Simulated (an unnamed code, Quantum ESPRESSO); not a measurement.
# Band offsets of the GaP/ZnS(110) superlattice, 5 + 5 layers, a = 5.37 Å, part 5 of 7

Aim: valence and conduction offsets of the GaP/ZnS(110) superlattice, 5 + 5 layers, a = 5.37 Å from the line-up of mean potentials.

Quantum ESPRESSO 7.5; plane-wave DFT, LDA, GBRV ultrasoft pseudopotentials; cross-check by the unnamed code with PAW datasets.

So far. Step 6 (Macroscopic average of bulk GaP): In a crystal the running mean should be flat; that of average.x keeps a ripple of 0.26 eV. The line-up therefore uses an exact Fourier window on the same potential. Step 10 (Macroscopic average of bulk ZnS): In a crystal the running mean should be flat; that of average.x keeps a ripple of 0.25 eV. The line-up therefore uses an exact Fourier window on the same potential.

### 11. Self-consistent run of the superlattice

The superlattice gives the step of the mean potential between the two crystals; (110) layers are neutral, so no field builds up.

System of this step: GaP/ZnS(110) superlattice, 5 + 5 layers, a = 5.37 Å. The cell holds 20 atoms: 5 Ga, 5 P, 5 Zn and 5 S. Its edges and angles: a = 5.370 Å, b = 3.797 Å, c = 18.986 Å, α = 90.0°, β = 90.0°, γ = 90.0°. Regions: GaP, 10 atoms (5 Ga and 5 P); ZnS, 10 atoms (5 Zn and 5 S). The structure's axis is c.

ab.in

```
&control
  prefix = 'ab'
  outdir = './out'
  pseudo_dir = './pseudo'
  calculation = 'scf'
  tprnfor = .true.
/
&system
  ibrav = 0
  nat = 20
  ntyp = 4
  ecutwfc = 40
  ecutrho = 200
  occupations = 'smearing'
  smearing = 'fd'
  degauss = 0.002
/
&electrons
  conv_thr = 1e-07
  mixing_beta = 0.5
  electron_maxstep = 120
/
ATOMIC_SPECIES
  Ga  69.7230  ga_lda_v1.4.uspp.F.UPF
  P   30.9738  p_lda_v1.5.uspp.F.UPF
  Zn  65.3800  zn_lda_v1.uspp.F.UPF
  S   32.0600  s_lda_v1.4.uspp.F.UPF
CELL_PARAMETERS angstrom
  5.37000000000000 0.00000000000000 0.00000000000000
  0.00000000000000 3.79716341500000 0.00000000000000
  0.00000000000000 0.00000000000000 18.98581707490000
ATOMIC_POSITIONS crystal
  Ga  0.000000000000 0.000000000000 0.000000000000
  P   0.250000000000 0.500000000000 0.000000000000
  Ga  0.500000000000 0.500000000000 0.100000000000
  P   0.750000000000 0.000000000000 0.100000000000
  Ga  0.000000000000 0.000000000000 0.200000000000
  P   0.250000000000 0.500000000000 0.200000000000
  Ga  0.500000000000 0.500000000000 0.300000000000
  P   0.750000000000 0.000000000000 0.300000000000
  Ga  0.000000000000 0.000000000000 0.400000000000
  P   0.250000000000 0.500000000000 0.400000000000
  Zn  0.500000000000 0.500000000000 0.500000000000
  S   0.750000000000 0.000000000000 0.500000000000
  Zn  0.000000000000 0.000000000000 0.600000000000
  S   0.250000000000 0.500000000000 0.600000000000
  Zn  0.500000000000 0.500000000000 0.700000000000
  S   0.750000000000 0.000000000000 0.700000000000
  Zn  0.000000000000 0.000000000000 0.800000000000
  S   0.250000000000 0.500000000000 0.800000000000
  Zn  0.500000000000 0.500000000000 0.900000000000
  S   0.750000000000 0.000000000000 0.900000000000
K_POINTS automatic
  6 8 1 0 0 0
```

Launch:

```bash
$ OMP_NUM_THREADS=1 mpirun -n 4 pw.x -nk 2 -in ab.in > ab.out
```

The log of the run:

```text
[banner, memory and clock lines left out]
Program PWSCF v.7.5 starts

          URL

     Message from routine setup:
     using ibrav=0 with symmetry is DISCOURAGED, use correct ibrav instead

     bravais-lattice index     =            0
     lattice parameter (alat)  =      10.1478  a.u.
     unit-cell volume          =    2612.5191 (a.u.)^3
     number of atoms/cell      =           20
     number of atomic types    =            4
     number of electrons       =       250.00
     number of Kohn-Sham states=          150
     kinetic-energy cutoff     =      40.0000  Ry
     charge density cutoff     =     200.0000  Ry
     scf convergence threshold =      1.0E-07
     mixing beta               =       0.5000
     number of iterations used =            8  plain     mixing
     Exchange-correlation=  SLA  PZ   NOGX NOGC
                           (   1   1   0   0   0   0   0)

     celldm(1)=  10.147829  celldm(2)=   0.000000  celldm(3)=   0.000000
     celldm(4)=   0.000000  celldm(5)=   0.000000  celldm(6)=   0.000000

     crystal axes: (cart. coord. in units of alat)
               a(1) = (   1.000000   0.000000   0.000000 )
               a(2) = (   0.000000   0.707107   0.000000 )
               a(3) = (   0.000000   0.000000   3.535534 )

     reciprocal axes: (cart. coord. in units 2 pi/alat)
               b(1) = (  1.000000  0.000000  0.000000 )
               b(2) = (  0.000000  1.414214  0.000000 )
               b(3) = (  0.000000  0.000000  0.282843 )

     PseudoPot. # 1 for Ga read from file:
     ./pseudo/ga_lda_v1.4.uspp.F.UPF
     Pseudo is Ultrasoft + core correction, Zval = 19.0
     Generated by new atomic code, or converted to UPF format
     Using radial grid of  871 points,  6 beta functions with:
                l(1) =   0
                l(2) =   0
                l(3) =   1
                l(4) =   1
                l(5) =   2
                l(6) =   2
     Q(r) pseudized with  8 coefficients,  rinner =    1.250   1.250   1.250
                                                       1.250   1.250

     PseudoPot. # 2 for P  read from file:
     ./pseudo/p_lda_v1.5.uspp.F.UPF
     Pseudo is Ultrasoft + core correction, Zval =  5.0
     Generated by new atomic code, or converted to UPF format
     Using radial grid of  903 points,  6 beta functions with:
                l(1) =   0
                l(2) =   0
                l(3) =   1
                l(4) =   1
                l(5) =   2
                l(6) =   2
     Q(r) pseudized with  8 coefficients,  rinner =    1.300   1.300   1.300
                                                       1.300   1.300

     PseudoPot. # 3 for Zn read from file:
     ./pseudo/zn_lda_v1.uspp.F.UPF
     Pseudo is Ultrasoft, Zval = 20.0
     Generated by new atomic code, or converted to UPF format
     Using radial grid of  943 points,  6 beta functions with:
                l(1) =   0
                l(2) =   0
                l(3) =   1
                l(4) =   1
                l(5) =   2
                l(6) =   2
     Q(r) pseudized with  8 coefficients,  rinner =    1.100   1.100   1.100
                                                       1.100   1.100

     PseudoPot. # 4 for S  read from file:
     ./pseudo/s_lda_v1.4.uspp.F.UPF
     Pseudo is Ultrasoft + core correction, Zval =  6.0
     Generated by new atomic code, or converted to UPF format
     Using radial grid of  907 points,  6 beta functions with:
                l(1) =   0
                l(2) =   0
                l(3) =   1
                l(4) =   1
                l(5) =   2
                l(6) =   2
     Q(r) pseudized with  8 coefficients,  rinner =    1.300   1.300   1.300
                                                       1.300   1.300

     atomic species   valence    mass     pseudopotential
     Ga               19.00    69.72300     Ga( 1.00)
     P                 5.00    30.97380     P ( 1.00)
     Zn               20.00    65.38000     Zn( 1.00)
     S                 6.00    32.06000     S ( 1.00)

      2 Sym. Ops. (no inversion) found

   Cartesian axes

     site n.     atom                  positions (alat units)
         1        Ga     tau(   1) = (   0.0000000   0.0000000   0.0000000  )
         2        P      tau(   2) = (   0.2500000   0.3535534   0.0000000  )
         3        Ga     tau(   3) = (   0.5000000   0.3535534   0.3535534  )
         4        P      tau(   4) = (   0.7500000   0.0000000   0.3535534  )
         5        Ga     tau(   5) = (   0.0000000   0.0000000   0.7071068  )
         6        P      tau(   6) = (   0.2500000   0.3535534   0.7071068  )
         7        Ga     tau(   7) = (   0.5000000   0.3535534   1.0606602  )
         8        P      tau(   8) = (   0.7500000   0.0000000   1.0606602  )
         9        Ga     tau(   9) = (   0.0000000   0.0000000   1.4142136  )
        10        P      tau(  10) = (   0.2500000   0.3535534   1.4142136  )
        11        Zn     tau(  11) = (   0.5000000   0.3535534   1.7677670  )
        12        S      tau(  12) = (   0.7500000   0.0000000   1.7677670  )
        13        Zn     tau(  13) = (   0.0000000   0.0000000   2.1213203  )
        14        S      tau(  14) = (   0.2500000   0.3535534   2.1213203  )
        15        Zn     tau(  15) = (   0.5000000   0.3535534   2.4748737  )
        16        S      tau(  16) = (   0.7500000   0.0000000   2.4748737  )
        17        Zn     tau(  17) = (   0.0000000   0.0000000   2.8284271  )
        18        S      tau(  18) = (   0.2500000   0.3535534   2.8284271  )
        19        Zn     tau(  19) = (   0.5000000   0.3535534   3.1819805  )
        20        S      tau(  20) = (   0.7500000   0.0000000   3.1819805  )

     number of k points=    20  Fermi-Dirac smearing, width (Ry)=  0.0020
                       cart. coord. in units 2pi/alat
        k(    1) = (   0.0000000   0.0000000   0.0000000), wk =   0.0416667
        k(    2) = (   0.0000000   0.1767767   0.0000000), wk =   0.0833333
        k(    3) = (   0.0000000   0.3535534   0.0000000), wk =   0.0833333
        k(    4) = (   0.0000000   0.5303301   0.0000000), wk =   0.0833333
        k(    5) = (   0.0000000  -0.7071068   0.0000000), wk =   0.0416667
        k(    6) = (   0.1666667   0.0000000   0.0000000), wk =   0.0833333
        k(    7) = (   0.1666667   0.1767767   0.0000000), wk =   0.1666667
        k(    8) = (   0.1666667   0.3535534   0.0000000), wk =   0.1666667
        k(    9) = (   0.1666667   0.5303301   0.0000000), wk =   0.1666667
        k(   10) = (   0.1666667  -0.7071068   0.0000000), wk =   0.0833333
[...]
-85.8253 -85.8252 -85.8232 -85.8230 -71.9315 -71.9308 -71.9276 -71.9269
   -71.9262 -71.9255 -71.8794 -71.8767 -71.8757 -71.8454 -71.8443 -71.8409
   -71.8398 -71.8295 -71.8284  -7.0542  -7.0535  -6.9607  -6.9588  -6.8934
    -6.8908  -6.8777  -6.8430  -6.8239  -6.8224  -6.8204  -6.8098  -6.8082
    -6.7837  -6.7651  -6.7618  -6.7405  -6.7359  -6.7306  -6.7129  -6.6919
    -6.6620  -6.6508  -6.6504  -6.6451  -5.6973  -5.6019  -5.5764  -5.4284
    -5.3841  -3.5343  -3.5143  -3.1034  -2.9608  -2.7150   0.3950   0.4017
     0.4768   0.4856   0.4920   0.4973   0.5073   0.5187   0.5346   0.5670
     0.5674   0.5836   0.6399   0.6804   0.7866   0.8401   0.8748   0.8760
     0.8958   0.8979   0.9029   0.9218   0.9364   0.9483   0.9594   1.5021
     1.5036   1.6792   1.8259   2.9559   3.0622   3.1892   3.2026   3.7524
     3.7805   4.8657   4.8881   5.0916   5.1369   5.2179   5.3118   5.4682
     5.5090   5.6469   5.6877   5.8015   5.9218   5.9699   6.0982   6.2591
     6.4152   6.5871   6.6820   6.7488   6.7719  10.3186  10.4220  10.5707
    10.6903  10.7665  10.9042  11.2982  11.4943  11.5487  11.6196  11.7852
    11.8351  12.1512  12.4053  12.4524  12.4923  12.6314  12.6330  12.9329
    13.0676  13.2707  13.2826  13.4147  13.4923  13.5344

          k =-0.5000 0.3536 0.0000 ( 11174 PWs)   bands (ev):

  -117.2956-117.2949-117.2443-117.2099-117.2087 -86.0086 -86.0078 -85.9792
   -85.9785 -85.9733 -85.9725 -85.8844 -85.8830 -85.8795 -85.8256 -85.8255
   -85.8253 -85.8252 -85.8233 -85.8230 -71.9314 -71.9307 -71.9276 -71.9269
   -71.9262 -71.9255 -71.8794 -71.8767 -71.8757 -71.8454 -71.8443 -71.8409
   -71.8398 -71.8295 -71.8284  -7.0403  -7.0396  -6.9582  -6.9567  -6.9140
    -6.9128  -6.8853  -6.8395  -6.8218  -6.8166  -6.8159  -6.8142  -6.8085
    -6.7723  -6.7581  -6.7522  -6.7403  -6.7387  -6.7322  -6.7090  -6.6960
    -6.6594  -6.6552  -6.6503  -6.6478  -5.5665  -5.4754  -5.4451  -5.3072
    -5.2612  -3.1969  -3.1838  -2.7726  -2.6395  -2.3891   0.4703   0.4823
     0.4851   0.5015   0.5074   0.5246   0.5326   0.5591   0.5616   0.6000
     0.6113   0.6457   0.6972   0.7127   0.7944   0.8517   0.8587   0.8911
     0.8917   0.9080   0.9135   0.9236   0.9377   0.9706   0.9771   1.5997
     1.6551   1.8185   2.0278   2.4917   2.5588   2.6969   2.7894   2.8727
     2.8936   4.1983   4.2162   4.2393   4.3312   4.3953   4.4645   4.6086
     4.6990   5.5044   5.5968   5.7003   5.7262   5.8058   5.8336   6.1133
     6.3552   6.4016   6.5135   6.7193   6.7683  10.3790  10.8562  10.9045
    11.1551  11.1763  11.2440  11.5277  11.5384  11.5779  11.6407  12.4016
    12.5185  12.5624  12.6283  12.8568  12.9176  13.0862  13.1985  13.2830
    13.4678  13.5701  13.6758  13.7761  13.8054  14.0108

          k =-0.5000 0.5303 0.0000 ( 11184 PWs)   bands (ev):

  -117.2956-117.2949-117.2443-117.2099-117.2087 -86.0086 -86.0078 -85.9792
   -85.9785 -85.9733 -85.9726 -85.8844 -85.8830 -85.8796 -85.8256 -85.8255
   -85.8254 -85.8252 -85.8233 -85.8230 -71.9314 -71.9307 -71.9276 -71.9269
   -71.9262 -71.9255 -71.8794 -71.8767 -71.8757 -71.8454 -71.8443 -71.8409
   -71.8398 -71.8295 -71.8284  -7.0265  -7.0256  -6.9598  -6.9590  -6.9309
    -6.9302  -6.8980  -6.8391  -6.8234  -6.8219  -6.8198  -6.8063  -6.7987
    -6.7615  -6.7552  -6.7460  -6.7456  -6.7399  -6.7223  -6.7028  -6.6954
    -6.6676  -6.6551  -6.6471  -6.6440  -5.4254  -5.3390  -5.3045  -5.1780
    -5.1304  -2.7599  -2.7544  -2.3411  -2.2203  -1.9617   0.4780   0.4952
     0.5106   0.5179   0.5286   0.5316   0.5414   0.5902   0.6945   0.6998
     0.7297   0.7319   0.7898   0.8026   0.8113   0.8392   0.8856   0.8968
     0.9044   0.9160   0.9212   0.9438   0.9645   1.0176   1.0818   1.4460
     1.4876   1.5006   1.5298   1.5987   2.0262   2.0921   2.1142   2.1797
     2.2539   3.6178   3.6750   3.8210   3.8721   4.2867   4.5533   4.7431
     4.8364   4.9846   5.0496   5.1484   5.3010   5.8428   5.8775   5.9234
     6.0574   6.3610   6.4605   6.5279   6.7634   9.8064  10.2768  10.7715
    11.0772  11.1711  11.2256  11.6923  11.7967  11.8660  11.9245  12.5865
    12.5924  12.6620  12.7861  12.8246  12.8863  13.0228  13.0992  13.1417
    13.2497  13.4325  13.4697  13.6317  13.6362  13.8199

          k =-0.5000-0.7071 0.0000 ( 11168 PWs)   bands (ev):

  -117.2956-117.2949-117.2443-117.2099-117.2087 -86.0085 -86.0078 -85.9792
   -85.9785 -85.9733 -85.9725 -85.8844 -85.8830 -85.8795 -85.8256 -85.8254
   -85.8254 -85.8252 -85.8233 -85.8230 -71.9314 -71.9307 -71.9276 -71.9269
   -71.9262 -71.9255 -71.8794 -71.8767 -71.8757 -71.8454 -71.8443 -71.8409
   -71.8398 -71.8295 -71.8284  -7.0206  -7.0196  -6.9628  -6.9620  -6.9367
    -6.9353  -6.9039  -6.8392  -6.8248  -6.8238  -6.8227  -6.8028  -6.7939
    -6.7569  -6.7527  -6.7506  -6.7453  -6.7378  -6.7184  -6.6993  -6.6939
    -6.6708  -6.6570  -6.6433  -6.6418  -5.3635  -5.2791  -5.2431  -5.1219
    -5.0736  -2.5266  -2.5215  -2.1073  -1.9935  -1.7285   0.4745   0.5045
     0.5082   0.5146   0.5361   0.5370   0.5405   0.6083   0.7302   0.7778
     0.7792   0.7857   0.8246   0.8273   0.8441   0.8554   0.8655   0.8959
     0.9123   0.9222   0.9378   0.9821   1.0390   1.0410   1.1296   1.1692
     1.1793   1.2116   1.2749   1.3457   1.5180   1.6456   1.8278   1.9559
     2.1559   3.6153   3.7357   3.9027   4.0118   4.2679   4.6159   4.6313
     4.7102   4.7617   4.7628   5.0166   5.3790   5.6494   5.6987   5.7647
     6.0385   6.1629   6.4329   6.6341   6.8053   9.4631   9.9728  10.8012
    11.0511  11.2711  11.3467  12.0229  12.1253  12.1421  12.1880  12.2368
    12.2662  12.3795  12.4512  12.7313  12.7386  12.8514  12.8672  13.0469
    13.1500  13.1842  13.3584  13.7276  13.9097  13.9370

     the Fermi energy is     8.5182 ev

!    total energy              =   -4580.19336309 Ry
     estimated scf accuracy    <       0.00000007 Ry
     smearing contrib. (-TS)   =      -0.00000000 Ry
     internal energy E=F+TS    =   -4580.19336309 Ry

     The total energy is F=E-TS. E is the sum of the following terms:
     one-electron contribution =   -4248.20319942 Ry
     hartree contribution      =    2199.97235392 Ry
     xc contribution           =    -518.62277355 Ry
     ewald contribution        =   -2013.33974404 Ry

     convergence has been achieved in  34 iterations

     Forces acting on atoms (cartesian axes, Ry/au):

     atom    1 type  1   force =     0.01080405    0.00000000    0.00924873
     atom    2 type  2   force =    -0.00118164    0.00000000   -0.01822841
     atom    3 type  1   force =    -0.00544030    0.00000000    0.00062670
     atom    4 type  2   force =    -0.00725433    0.00000000   -0.00499189
     atom    5 type  1   force =     0.00607962    0.00000000   -0.00012234
     atom    6 type  2   force =     0.00053902    0.00000000   -0.00000376
     atom    7 type  1   force =    -0.00553973    0.00000000   -0.00106226
     atom    8 type  2   force =    -0.00725242    0.00000000    0.00499018
     atom    9 type  1   force =     0.01082433    0.00000000   -0.00933138
     atom   10 type  2   force =    -0.00118284    0.00000000    0.01822427
     atom   11 type  3   force =    -0.01047813    0.00000000   -0.00812563
     atom   12 type  4   force =     0.00494563    0.00000000    0.01176693
     atom   13 type  3   force =     0.00405786    0.00000000    0.00111712
     atom   14 type  4   force =     0.00284765    0.00000000    0.00478068
     atom   15 type  3   force =    -0.00297350    0.00000000   -0.00005958
     atom   16 type  4   force =    -0.00017254    0.00000000   -0.00000948
     atom   17 type  3   force =     0.00405176    0.00000000   -0.00083710
     atom   18 type  4   force =     0.00285042    0.00000000   -0.00481059
     atom   19 type  3   force =    -0.01046638    0.00000000    0.00862650
     atom   20 type  4   force =     0.00494147    0.00000000   -0.01179869

     Total force =     0.046044     Total SCF correction =     0.001627

     XML data file, charge density, pseudopotentials, collected wavefunctions

```

Read from the output:

* free energy: -62316.7053 eV
* Fermi energy: 8.518 eV

The run needed 34 iterations to bring the estimated error under 1e-07 Ry; the largest force on any atom, held or free, is 0.47 eV/Å.

### 12. Potential by pp.x of the superlattice

ab.pot.in

```
&inputpp
  prefix = 'ab'
  outdir = './out'
  filplot = 'ab.pot.dat'
  plot_num = 11
/
```

Launch:

```bash
$ OMP_NUM_THREADS=1 mpirun -n 4 pp.x -in ab.pot.in > ab.pot.out
```

The log of the run:

```text
[banner, memory and clock lines left out]
Program POST-PROC v.7.5 starts

          URL

     ./out/ab.save/

     IMPORTANT: XC functional enforced from input :
     Exchange-correlation= PZ
                           (   1   1   0   0   0   0   0)
     Any further DFT definition will be discarded
     Please, verify this is what you really want

     Calling punch_plot, plot_num =  11
     Writing data to file  ab.pot.dat
     Message from routine chdens:
     namelist plot not found or invalid, exiting
```

Electrostatic potential energy in the ca plane at fractional y = 0.000, with atoms of Ga and P and S and Zn within 0.2 Å of it. With pseudopotentials it is smooth inside the atoms' cores, unlike the true potential.

Ten even steps from '0' (-77 eV) to '9' (4 eV), each cell a mean:
```
25898886225888885236888985347988984348988973
68863588778853688678843688778743788788734787
99820179999710279999600389999500489998300699
99830279999720389999720489999611599999501699
99986799999976799999976899999877899999867999
99999999999999999999999999999999999999999999
99999999999999999999999999999999999999999999
99999999999999999999999999999999999999999999
99999999999999999999999999999999999999999999
89999999889999999889999999899999999899999998
46999997447999997457999996568999986568999985
14899995225899984226999984237999973248999962
```
Columns run along c (19.0 Å; values clipped at the 3rd and 97th percentile), rows up along a (5.4 Å). Atoms in or near the plane, at fractional coordinates: Ga at (0.00, 0.00), P at (0.10, 0.75), Ga at (0.20, 0.00), P at (0.30, 0.75), Ga at (0.40, 0.00), S at (0.50, 0.75), Zn at (0.60, 0.00), S at (0.70, 0.75), Zn at (0.80, 0.00), S at (0.90, 0.75).

### 13. Macroscopic average of the superlattice

ab.avg.in

```
1
ab.pot.dat
1.0
200
3
7.1755989047
```

Launch:

```bash
$ OMP_NUM_THREADS=1 average.x < ab.avg.in > ab.avg.out
```

The log of the run:

```text
[banner, memory and clock lines left out]
Program AVERAGE v.7.5 starts

          URL

     Reading header from file  ab.pot.dat
     Reading data from file  ab.pot.dat
     Output written to file avg.dat

[...]
```

This step gave:

| Item | Value |
| --- | --- |
| average.x's running mean in the GaP layers, on the run's own zero | 2.953 eV |
| slope of the running mean in the GaP layers | 5.79e-4 eV/Å |
| mean potential by an exact Fourier window in the GaP layers, on the run's own zero | 2.954 eV |
| average.x's running mean in the ZnS layers, on the run's own zero | 3.743 eV |
| slope of the running mean in the ZnS layers | -3.09e-4 eV/Å |
| mean potential by an exact Fourier window in the ZnS layers, on the run's own zero | 3.743 eV |

The potential energy, running mean oscillates, so the rows of the table below give means over windows of 1.9 Å about each position, cut where the curve ends. Its maxima inside the range that stand out by 2 % of the span (Å: eV): 1.9: -5.43, 3.8: -5.44, 5.7: -5.43, 7.8: -5.21, 9.7: -4.83, 11.4: -4.66, 13.3: -4.64, 15.2: -4.66, 16.9: -4.83. Its minima: 1.0: -5.66, 2.8: -5.69, 4.7: -5.69, 6.6: -5.66, 8.4: -5.30, 10.3: -4.93, 12.3: -4.90, 14.2: -4.90, 16.2: -4.93, 18.2: -5.30.

Electrostatic potential energy of an electron; zero at the Fermi level; window 3.7972 Å. The potential energy, running mean by z; means over each step:

```
z (Å)  potential energy, running mean (eV)
 0.95                                -5.50
 2.85                                -5.57
 4.75                                -5.56
 6.65                                -5.50
 8.55                                -5.16
10.45                                -4.83
12.35                                -4.77
14.25                                -4.78
16.15                                -4.84
18.05                                -5.17
```

[end of part 5 of 7]

[Logs are printed without paths, hosts, clocks, repeated set-up lines and the standing remarks that a program may print on its own settings, such as how far it seeks lower states.]

[Hosts, paths, dates, database ids (printed as entryN), source tags and the programs' standing remarks are cut or masked in the printed files.]

[Maps of the electrostatic potential energy from the unnamed code leave out the sawtooth potential of an applied field or a dipole correction, so their vacuum need not be flat; planar profiles and work functions include it.]
